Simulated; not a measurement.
Entries from a set of simulations; values are calculated unless marked as measured.

```cif
data_w
_symmetry_space_group_name_H-M 'P 1'
_symmetry_Int_Tables_number 1
_cell_length_a 16.3100
_cell_length_b 16.3100
_cell_length_c 3.1170
_cell_angle_alpha 90.000
_cell_angle_beta 90.000
_cell_angle_gamma 90.000
_cell_volume 829.17
loop_
_atom_site_label
_atom_site_type_symbol
_atom_site_fract_x
_atom_site_fract_y
_atom_site_fract_z
_atom_site_occupancy
W1 W 0.30617 0.30617 0.00000 1
W2 W 0.30403 0.50000 0.00000 1
W3 W 0.30617 0.69383 0.00000 1
W4 W 0.50000 0.30403 0.00000 1
W5 W 0.50000 0.50000 0.00000 1
W6 W 0.50000 0.69597 0.00000 1
W7 W 0.69383 0.30617 0.00000 1
W8 W 0.69597 0.50000 0.00000 1
W9 W 0.69383 0.69383 0.00000 1
W10 W 0.21880 0.40209 0.50000 1
W11 W 0.21880 0.59791 0.50000 1
W12 W 0.40209 0.21880 0.50000 1
W13 W 0.40287 0.40287 0.50000 1
W14 W 0.40287 0.59713 0.50000 1
W15 W 0.40209 0.78120 0.50000 1
W16 W 0.59791 0.21880 0.50000 1
W17 W 0.59713 0.40287 0.50000 1
W18 W 0.59713 0.59713 0.50000 1
W19 W 0.59791 0.78120 0.50000 1
W20 W 0.78120 0.40209 0.50000 1
W21 W 0.78120 0.59791 0.50000 1
_calc_subject 'The perfect W wire along [100], 21 atoms a period'
_calc_method 'DFT PBE, plane waves, PAW; relaxation of a wire's period; PAW set soft_1 (and 1 further level or step)'
_calc_program 'unnamed code'
_calc_settings_of_one_run 'cutoff 420 eV, 1×1×26 k-mesh, Fermi-Dirac occupations, smearing width 0.05 eV, PAW set soft 1'
_calc_cost '2 runs, 13 min in all on 4 threads of Arm Neoverse V1, shared host (the runs of this entry)'
_calc_notes 'Values taken over the cell’s volume include its vacuum. Spin-orbit coupling is left out. Spin-orbit coupling is left out, which matters for the bands of heavy atoms.'
_calc_cell_length_pbe '3.117 Å'
_calc_ballistic_conductance_by_band_crossings_a_lower_bound_pbe '9 G₀'
```

[Logs are printed without paths, hosts, clocks, repeated set-up lines and the standing remarks that a program may print on its own settings, such as how far it seeks lower states.]

[Hosts, paths, dates, database ids (printed as entryN), source tags and the programs' standing remarks are cut or masked in the printed files.]
